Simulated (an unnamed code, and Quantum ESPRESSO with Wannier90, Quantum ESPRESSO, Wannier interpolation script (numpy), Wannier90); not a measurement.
**2H TaSSe monolayer: Hall conductivities by two programs**

Aim: run one cell of 2H TaSSe monolayer through two programs and see how far the Hall conductivities agree.

Method: PBE, plane waves, spinors with spin–orbit coupling; Wannier interpolation, in the unnamed code, and Quantum ESPRESSO with Wannier90.

## Step 1: Set-up

The cell holds 3 atoms: 1 Ta, 1 S and 1 Se. Cell: a = 3.599 Å, b = 3.599 Å, c = 16.660 Å, α = 90.0°, β = 90.0°, γ = 120.0°. own sheet built from covalent radii, 13 A of vacuum; start for a relaxation. Vacuum lies along c.

 

## Step 2: Coarse relaxation

The built sheet is only a guess, so atoms and in-plane cell are relaxed first, cheaply: no spin–orbit coupling and a coarse mesh. The height of the cell is held.

The input, input.yaml:

```yaml
crystal:
  lattice:
    - [3.59905, 0.0, 0.0]
    - [-1.799525, 3.116869, 0.0]
    - [0.0, 0.0, 16.66]
  atoms:
    - { symbol: Ta, position: [0.0, 0.0, 0.50445554] }
    - { symbol: S, position: [0.33333333, 0.66666667, 0.60746809] }
    - { symbol: Se, position: [0.33333333, 0.66666667, 0.38807637] }
kpoints:
  mp_grid: { grid: [6, 6, 1] }
scf:
  occupations: { method: fermi_dirac, width: 0.05 }
  max_iter: 100
  lower_state_search: "off"
hamiltonian:
  xc: pbe
  pseudopotentials: { kind: paw, paw: { folder: soft_1 } }
relax:
  adjacent_minimum: "off"
  f_tol: 0.05
  max_steps: 40
  cell: { fix: [c, alpha, beta] }
```

Command:

```sh
$ dft run input.yaml --threads 4 --pin off --max-ram 10240MiB --backend cpu --events-out ev --progress --plain --runs-dir out
```

Numbers of over 12 decimals in the logs are rounded to 6 here.

Log:

```text
Engine: dft, aarch64-unknown-linux-gnu
Pseudopotentials: kind: paw
Pseudopotential: Ta, paw, valence charge 13, recommended cutoff 420 eV (normal), soft_1/Ta.paw
Pseudopotential: S, paw, valence charge 6, recommended cutoff 420 eV (normal), soft_1/S.paw
Pseudopotential: Se, paw, valence charge 16, recommended cutoff 420 eV (normal), soft_1/Se.paw
Functional definition: PBE
[...]
F+E_penalty+E_count = -16307.21082197 eV   max|allowed force component| = 3.896e-3 eV/Å   (the final SCF, on the basis selected at the relaxed cell)
  cell:  # Å, volume = 167.3930 Å³
    - [3.406166, 0, 0]
    - [-1.703083, 2.949826, 0]
    - [0, 0, 16.66]
  atoms:
    - { symbol: Ta, position: [-3.7007434016308443e-17, -2.4671622953265834e-17, 0.504377] }
    - { symbol: S, position: [0.333333, 0.666667, 0.594921] }
    - { symbol: Se, position: [0.333333, 0.666667, 0.400702] }
[key lines of the parts left out:]
SCF converged after 7 iterations
Free energy (F): -16307.210822 eV
Fermi energy:    0.306547 eV
P = ⅓ Tr σ = -0.0209 GPa (-0.209 kbar)
```

Run time: 4.4 s. Hardware: 4 threads of Arm Neoverse V2, shared host; peak memory 0.45 GiB; 15 s of CPU time.

Step by step:

| step | energy less that of the first step (eV) | largest force component (eV/Å) | pressure (GPa) | volume (Å³) |
| --- | --- | --- | --- | --- |
| 1 | 0.0000 | 3.0216 | -7.03 | 186.89 |
| 2 | -0.9380 | 0.8360 | -3.33 | 181.95 |
| 3 | -1.1114 | 0.7238 | 1.53 | 164.44 |
| 4 | -1.1386 | 0.1399 | -0.26 | 167.56 |
| 5 | -1.1396 | 0.0033 | -0.02 | 167.39 |
| 6* | -1.1388 | 0.0039 | -0.02 | 167.39 |

Relaxation steps marked * repeat the geometry before them on a plane-wave basis chosen anew for their cell, so energy and pressure can jump there.

The run keeps the 6 symmetry operations that it works with, so distortions that break them were not tested.

| cell as run | before | after | change |
| --- | --- | --- | --- |
| a (Å) | 3.599 | 3.406 | -5.4 % |
| b (Å) | 3.599 | 3.406 | -5.4 % |

The atoms that moved most (Å, along periodic axes as changes of fractional coordinates times the final cell, across vacuum about the mean position):

| atom | dx | dy | dz | length |
| --- | --- | --- | --- | --- |
| Se3 | 0.000 | 0.000 | 0.210 | 0.210 |
| S2 | 0.000 | 0.000 | -0.209 | 0.209 |

Final coordinates:

```xyz
3
Lattice="3.4062 0.0000 0.0000 -1.7031 2.9498 0.0000 0.0000 0.0000 16.6600" Properties=species:S:1:pos:R:3
Ta    0.0000    0.0000    8.4029
S     0.0000    1.9666    9.9114
Se    0.0000    1.9666    6.6757
```

## Step 3: Relaxation

A finer mesh and a tighter force limit finish the relaxation; a new start also renews the basis for the changed cell.

input.yaml, the sections that differ from step 2:

```yaml
crystal:
  lattice:
    - [3.4061659196, 0.0, 0.0]
    - [-1.7030829598, 2.9498262159, 0.0]
    - [0.0, 0.0, 16.66]
  atoms:
    - { symbol: Ta, position: [0.0, 0.0, 0.5043773472] }
    - { symbol: S, position: [0.3333333333, 0.6666666667, 0.5949205087] }
    - { symbol: Se, position: [0.3333333333, 0.6666666667, 0.4007021441] }
kpoints:
  mp_grid: { grid: [8, 8, 1] }
relax:
  adjacent_minimum: "off"
  f_tol: 0.01
  max_steps: 60
  cell: { fix: [c, alpha, beta] }
# scf, hamiltonian: as in step 2
```

Log:

```text
[...]
Crystal: 3 atoms, lattice volume = 167.393 Å³
Basis set: ecut = 420 eV, 3271 PW (Γ), exchange–correlation on 48×48×240 points (8 copies of the dense FFT grid, shifted against one another)
Bands: 22, of which v1, the nominal top of the filled ones, is band 18 counted from 1 (17 counted from 0)
Symmetry: 6 space group operations
[...]
k-points: 10 of 64 (time reversal used)
[...]
P = ⅓ Tr σ = 0.0007 GPa (0.007 kbar)
--- Relaxed structure (3 steps of the walk, 2 accepted, 1 SCFs on fresh bases) ---
[...]
cell:  # Å, volume = 167.4896 Å³
    - [3.407148, 0.0, 0.0]
    - [-1.703574, 2.950677, 0.0]
    - [0.0, 0.0, 16.66]
  atoms:
    - { symbol: Ta, position: [0.0, -3.700743415524894e-17, 0.504364] }
    - { symbol: S, position: [0.333333, 0.666667, 0.594859] }
    - { symbol: Se, position: [0.333333, 0.666667, 0.400778] }
[key lines of the parts left out:]
SCF converged after 5 iterations
Free energy (F): -16307.205034 eV
Fermi energy:    0.280376 eV
```

Elapsed: 3.1 s, on 4 threads; peak memory 0.43 GiB.

Little changed from the start: no atom moved by 0.005 Å and no cell edge by 0.1 %.

## Step 4: The state with spin–orbit coupling, the unnamed code

A spin Hall current needs spin–orbit coupling here, so the states are spinors from the start. The run fixes the density and the energy scale for the windows of the Wannier step. A path through the zone is solved too, as a test for the model.

The input, input.yaml:

```yaml
crystal:
  lattice:
    - [3.4071484403, 0.0, 0.0]
    - [-1.7035742201, 2.9506771038, 0.0]
    - [0.0, 0.0, 16.66]
  atoms:
    - { symbol: Ta, position: [0.0, 0.0, 0.5043637107] }
    - { symbol: S, position: [0.3333333333, 0.6666666667, 0.5948586677] }
    - { symbol: Se, position: [0.3333333333, 0.6666666667, 0.4007776216] }
kpoints:
  mp_grid: { grid: [7, 7, 1] }
  band_path:
    path:
      - [0.0, 0.0, 0.0]
      - [0.5, 0.0, 0.0]
      - [0.3333333333, 0.3333333333, 0.0]
      - [0.0, 0.0, 0.0]
    npoints: 15
scf:
  occupations: { method: fermi_dirac, width: 0.05 }
  n_extra_bands: 13
  max_iter: 120
  lower_state_search: "off"
hamiltonian:
  xc: pbe
  pseudopotentials: { kind: paw_fr, paw: { folder: soft_1 } }
magnetization:
  noncollinear: true
  spin_orbit: true
output:
  write_bands: true
  eigenvalues: true
checkpoint:
  write: ck
```

Log:

```text
[...]
non-collinear run that drives no moment, with spin-orbit: no starting moment large enough to seed its density (crystal.atoms[].spin), no starting occupations that ask for one, no magnetisation constraint and no magnetic field, so the semilocal B_xc is pinned to zero
Crystal: 3 atoms, lattice volume = 167.490 Å³
Basis set: ecut = 420 eV, 3295 PW (Γ)
[...]
k-point 0: bands = [... 31 lower, -0.7290, -0.5387, -0.5387, 1.2219, 1.2219, 3.3419, 3.3419, 3.4399, ... 9 higher]
  k-point 1: bands = [... 31 lower, -0.9516, -0.7538, -0.7238, 0.9064, 0.9190, 2.9499, 3.0896, 3.2830, ... 9 higher]
  k-point 2: bands = [... 31 lower, -1.1935, -0.9351, -0.8992, 0.0911, 0.1082, 2.9669, 3.1554, 3.2883, ... 9 higher]
  k-point 7: bands = [... 31 lower, -2.4411, -1.3768, -1.3477, 0.5094, 0.8112, 2.7434, 2.8198, 4.0165, ... 9 higher]
[key lines of the parts left out:]
SCF converged after 9 iterations
Magnetization: |M| = 0.0000 μB,  M = (+0.0000, +0.0000, +0.0000) μB
Free energy (F): -16329.964320 eV
Fermi energy:    0.302821 eV
```

It took 14 s on 4 threads; peak memory 0.93 GiB.

This step gave:

| Quantity | Value |
| --- | --- |
| Fermi energy | 0.3028 eV |

The run, held to time reversal, converged; its Fermi energy lies at 0.30 eV on this program's zero.

## Step 5: Topological invariants

The run restarts from the converged density, follows the filled states over planes of the zone, and reads parities where the symmetry of the state allows it.

input.yaml, the sections that differ from step 4:

```yaml
kpoints:
  mp_grid: { grid: [7, 7, 1] }
checkpoint:
  read: ck
output:
  topological_invariants: true
# crystal, scf, hamiltonian, magnetization: as in step 4
```

Log:

```text
[...]
Crystal: 3 atoms, lattice volume = 167.490 Å³
Basis set: ecut = 420 eV, 3295 PW (Γ)
Bands: 48, of which v1, the nominal top of the filled ones, is band 35 counted from 1 (34 counted from 0)
Symmetry: 6 space group operations + 6 with time reversal
[...]
k-points: 8 of 49 (time reversal used)
[...]
smallest direct gap kept (no minimum is searched for): 0 eV, known to 2.8e-4 eV, at k = (0.0000, 0.0000, 0.0000) in reciprocal vectors
  plane       ν
  k3 = 0      –   in a cell that reaches it, or an image of one, bands 35 and 36 touch: smallest gap kept 0 eV, known to 2.8e-4 eV, at k = (0.0000, 0.0000, 0.0000) in reciprocal vectors
[key lines of the parts left out:]
Converged-ψ floor refinement (derivative, response, wavefunction or occupation consumer): ⟨swp⟩=8.0  Hψ=3013  notcnv=0
SCF converged after 3 iterations
Magnetization: |M| = 0.0000 μB,  M = (+0.0000, +0.0000, +0.0000) μB
Free energy (F): -16329.964320 eV
Fermi energy:    0.302850 eV
```

Elapsed: 31 s, on 4 threads; peak memory 2.7 GiB.

Planes of the zone:

| normal | place | result |
| --- | --- | --- |
| b3 | centre | bands touch or are unresolved |

With an odd number of electrons, Kramers partners tie the last filled band to the next, so the system conducts and no index is defined.

## Step 6: Overlaps and projections

Hall sums need up to millions of k-points, far too many to solve directly. Wannier functions carry the Hamiltonian from a coarse mesh to any point. States in the frozen window are kept exactly on the mesh, and the wide outer window gives the s and p orbitals states to project on.

Trial orbitals: Ta 6s, Ta 5d, S 3s, S 3p, Se 4s and Se 4p (28 spinor functions). The windows are counted from the Fermi energy of the run before: outer to 11.9 eV above it, frozen to 3.0 eV.

Changes to input.yaml since step 5:

```diff
@@ -25,2 +25,12 @@
 output:
-  topological_invariants: true
+  wannier:
+    kmesh: [5, 5, 1]
+    projections:
+      - { species: Ta, l: s, shell: 6 }
+      - { species: Ta, l: d, shell: 5 }
+      - { species: S, l: s, shell: 3 }
+      - { species: S, l: p, shell: 3 }
+      - { species: Se, l: s, shell: 4 }
+      - { species: Se, l: p, shell: 4 }
+    seedname: w
+    disentanglement: { window: [-13.91, 12.18], frozen_window: [-13.91, 3.3] }
```

Log:

```text
[...]
Crystal: 3 atoms, lattice volume = 167.490 Å³
Basis set: ecut = 420 eV, 3295 PW (Γ)
Bands: 48, of which v1, the nominal top of the filled ones, is band 35 counted from 1 (34 counted from 0)
Symmetry: 6 space group operations + 6 with time reversal
[...]
k-points: 8 of 49 (time reversal used)
Projection manifold: j_resolved (fully-relativistic pseudo-atomic orbitals)
[...]
k-point 0: bands = [... 31 lower, -0.7290, -0.5387, -0.5387, 1.2219, 1.2219, 3.3420, 3.3420, 3.4399, ... 9 higher]
  k-point 1: bands = [... 31 lower, -0.9516, -0.7537, -0.7238, 0.9064, 0.9190, 2.9499, 3.0896, 3.2830, ... 9 higher]
  k-point 2: bands = [... 31 lower, -1.1934, -0.9350, -0.8992, 0.0911, 0.1083, 2.9670, 3.1554, 3.2883, ... 9 higher]
  k-point 7: bands = [... 31 lower, -2.4411, -1.3768, -1.3477, 0.5095, 0.8112, 2.7434, 2.8199, 4.0166, ... 9 higher]
[key lines of the parts left out:]
SCF converged after 3 iterations
Magnetization: |M| = 0.0000 μB,  M = (+0.0000, +0.0000, +0.0000) μB
Free energy (F): -16329.964320 eV
Fermi energy:    0.302850 eV
```

Wall time 12 s (4 threads); peak memory 0.9 GiB.

The run warns that some states missed the solver's threshold; the test on the path below shows whether that reached the model.

The run wrote the overlaps, projections and energies for the next step.

## Step 7: Sums over the zone

Now the model is summed over the zone. Several meshes show the convergence; the finer ones use the symmetry of the state to skip equivalent points.

A script picks the subspace from the projections, lowers the spread by a short descent, and takes spin and orbital operators from the orthonormalised projections. Pairs of states closer than 0.02 eV are damped in the spin and orbital sums (the key broadening serves the optics alone). Meshes are rounded to multiples of the Wannier mesh, and the results are averaged over the point group, which imposes its zeros and equalities. The tops of the windows are set anew from the energies on the Wannier mesh. The cell holds 16.7 Å along the normal, vacuum included. Logs give S/cm of that cell; tables and results give the sheet's conductance, and components with a current or field along the normal have no meaning.

The input, berry.in:

```
seed = w
model = projections
fermi_energy = 0.30282
temperature = 100
threads = 4
electrons = 17
meshes = 55 55 1  120 120 1  175 175 1
reduce_mesh = true
outer_window = -13.91 11.86
frozen_window = -13.91 3.30
subspace_iterations = 15
spread_steps = 150
start = atomic
broadening = 0.05
plane = -0.5 -0.5 -0.0  1 0 0  0 1 0
plane_points = 61
node_window = 0.2
node_mesh = 14
bands_file = bands.tsv
path = 0 0 0  0.5 -0 0  0.33333333 0.33333333 0  0 0 0
check_window = 1.5
```

Command:

```sh
$ python berry.py berry.in
```

Log:

```text
Wannier interpolation of Berry-phase quantities

 bands 66, functions 28, k-points 25 (5 5 1), neighbours 8
 states in the outer window: 44 to 46; frozen: 18 to 21
 subspace: Omega_I = 39.3778 A^2 after 15 iterations; least singular value of the projections 3.44e-01; spread descent 150 steps; share on the trial orbitals 0.9835
 total spread 46.6130 A^2
   n      centre (A)                     spread (A^2)
   1   -0.0006    0.1242    8.1858     3.2894
   2   -0.0013    0.1247    8.1859     3.2849
   3   -0.0034   -0.0120    8.4350     1.9032
   4    0.0036   -0.0119    8.4346     1.9024
   5    0.0005    0.0798    8.2589     1.6920
   6    0.0010    0.0794    8.2592     1.6956
[...]
sums are averaged over 12 operations of the point group (6 with time reversal)
 Fermi level of the model for 17 electrons at 100 K: 0.3021 eV (-1 meV from the typed one)

 bands on the path within 1.5 eV of the Fermi level: miss against the run's own, r.m.s. 11.5 meV, largest 47 meV (365 levels)
 model ready after 3 s

 anomalous Hall conductivity at the Fermi level (S/cm)
   mesh            T = 0: yz          zx          xy    |  T: yz          zx          xy       seconds   points summed
   55   55    1          0.0         0.0         0.0  |         0.0         0.0         0.0       1.0      3025
  120  120    1          0.0         0.0         0.0  |         0.0         0.0         0.0       0.6      1525
  175  175    1          0.0         0.0         0.0  |         0.0         0.0         0.0       1.0      3000
 mesh 55 55 1: spin Hall z:xy x:yz y:zx     -35.4       1.6       1.5; orbital     194.8      42.6     118.2; Nernst   0.000   0.000   0.000
 mesh 120 120 1: spin Hall z:xy x:yz y:zx     -43.3       1.6       1.5; orbital     193.6      42.5     117.7; Nernst   0.000   0.000   0.000
 mesh 175 175 1: spin Hall z:xy x:yz y:zx     -44.0       1.6       1.5; orbital     193.5      42.5     117.9; Nernst   0.000   0.000   0.000
 largest part removed by the averaging on the shifted mesh 55 55 1 (noise of model and mesh): ahc 0, shc 27, ohc 4

 at the Fermi level, T = 100 K: states below 17.000, density of states 2.765 /eV a cell
[...]
plasma energies xx yy zz (eV):    2.087    2.087    0.000
[...]
spin Hall conductivity ((hbar/e) S/cm); rows current, columns field
   x        50.2        0.0        0.0
             0.0      -50.2        1.6
             0.0       -1.5        0.0
   y         0.0      -50.2       -1.6
           -50.2        0.0        0.0
             1.5        0.0        0.0
   z         0.0      -44.0        0.0
            44.0        0.0        0.0
             0.0        0.0        0.0
 orbital (atom-centred) Hall conductivity ((hbar/e) S/cm); rows current, columns field
   x        45.6        0.0        0.0
             0.0      -45.6       42.5
             0.0     -117.9        0.0
   y         0.0      -45.6      -42.5
           -45.6        0.0        0.0
           117.9        0.0        0.0
   z         0.0      193.5        0.0
          -193.5        0.0        0.0
             0.0        0.0        0.0
 Berry curvature dipole D_ab:   0.0000   0.0010   0.0000  -0.0010   0.0000   0.0000   0.0000   0.0000   0.0000

[...]
curvature map on 61 x 61 points: largest |Omega| x y z (A^2)        1.5        1.6        4.1

 touching points of neighbouring bands within 0.2 eV: 0 found (0 s; the search isn't exhaustive)
    k (fractional)              lower band  E-EF (eV)  Chern number

 done after 8 s
```

Wall time 8.1 s (4 threads); peak memory 0.14 GiB; 16 s of CPU time.

The model follows the run's bands within 1.5 eV of the Fermi energy to 12 meV r.m.s. and 47 meV at worst, inside the 50 and 400 meV that were set as limits.

On the meshes from coarse to fine the spin Hall component z:xy at 100 K reads -0.152, -0.186 and -0.189 (hbar/e) e²/h. The last step changes it by about 2 %.

T = 100 K, mesh [175, 175, 1]. Table of spin Hall conductivity, z:xy by shift of the Fermi energy, zero at the neutral filling:

| shift of the Fermi energy (eV) | spin Hall conductivity, z:xy ((hbar/e) e²/h) |
| --- | --- |
| -1.50 | -0.712 |
| -1.40 | -0.205 |
| -1.30 | 0.104 |
| -1.20 | -0.556 |
| -1.10 | 0.598 |
| -1.00 | 0.701 |
| -0.90 | 0.153 |
| -0.80 | 0.009 |
| -0.65 | 0.009 |
| -0.55 | 0.009 |
| -0.45 | 0.014 |
| -0.35 | -0.051 |
| -0.25 | -0.115 |
| -0.15 | -0.176 |
| -0.05 | -0.197 |
| 0.00 | -0.189 |
| 0.05 | -0.154 |
| 0.15 | -0.127 |
| 0.25 | -0.114 |
| 0.35 | -0.123 |
| 0.45 | -0.142 |
| 0.55 | -0.095 |
| 0.65 | -0.026 |
| 0.80 | 0.114 |
| 0.90 | 0.103 |
| 1.00 | 0 |
| 1.10 | 0 |
| 1.20 | 0 |
| 1.30 | 0 |
| 1.40 | 0 |
| 1.50 | 0 |

## Step 8: Self-consistent run, Quantum ESPRESSO

The second program starts from the same cell.

The input, scf.in:

```
&control
  calculation = 'scf', prefix = 'w', outdir = './tmp', pseudo_dir = './pseudo'
/
&system
  ibrav = 0, nat = 3, ntyp = 3
  ecutwfc = 73
  occupations = 'smearing', smearing = 'fd', degauss = 0.003675
  nbnd = 49
  noncolin = .true., lspinorb = .true.
/
&electrons
  conv_thr = 1e-09, mixing_beta = 0.4, mixing_mode = 'plain', electron_maxstep = 100
/
CELL_PARAMETERS angstrom
 3.40714844 0.00000000 0.00000000
 -1.70357422 2.95067710 0.00000000
 0.00000000 0.00000000 16.66000000
ATOMIC_SPECIES
 Ta 1.0 Ta.upf
 S 1.0 S.upf
 Se 1.0 Se.upf
ATOMIC_POSITIONS crystal
 Ta 0.00000000 -0.00000000 0.50436371
 S 0.33333333 0.66666667 0.59485867
 Se 0.33333333 0.66666667 0.40077762
K_POINTS automatic
 7 7 1 0 0 0
```

Command:

```sh
$ OMP_NUM_THREADS=1 mpirun -n 4 pw.x -nk 4 -in scf.in > scf.out
```

Log:

```text
[excerpt: banner, timings and solver notes left out]
Program PWSCF v.7.5 starts
     bravais-lattice index     =            0
     lattice parameter (alat)  =       6.4386  a.u.
     unit-cell volume          =    1130.2756 (a.u.)^3
     number of atoms/cell      =            3
     number of atomic types    =            3
     number of electrons       =        35.00
     number of Kohn-Sham states=           49
[...]
Called by electrons:
     Called by c_bands:
     Called by *egterg:
     Called by h_psi:
     General routines
     Parallel routines
=------------------------------------------------------------------------------=
   JOB DONE.
=------------------------------------------------------------------------------=
=------------------------------------------------------------------------------=
   JOB DONE.
=------------------------------------------------------------------------------=
[key lines of the parts left out:]
!    total energy              =    -395.17337149 Ry
the Fermi energy is     0.4384 ev
convergence has been achieved in  11 iterations
```

Read from the output:

```
Fermi energy : 0.4384 eV
```

The run, held to time reversal, converged; its Fermi energy lies at 0.44 eV on this program's zero.

(Continued in part 2 of 2.)

[Logs and program files are shortened in this print: banners, set-up blocks, solver, clock and traceback lines can be left out without a mark of their own.]

[Logs are printed without paths, hosts, clocks, repeated set-up lines and the standing remarks that a program may print on its own settings, such as how far it seeks lower states.]

[Hosts, paths, dates, database ids (printed as entryN), source tags and the programs' standing remarks are cut or masked in the printed files.]

[Where a cell is said to come from a database of computed structures, the database is the Materials Project.]

[Lattice constants of own cells that a recipe calls measured were typed without a cited source.]
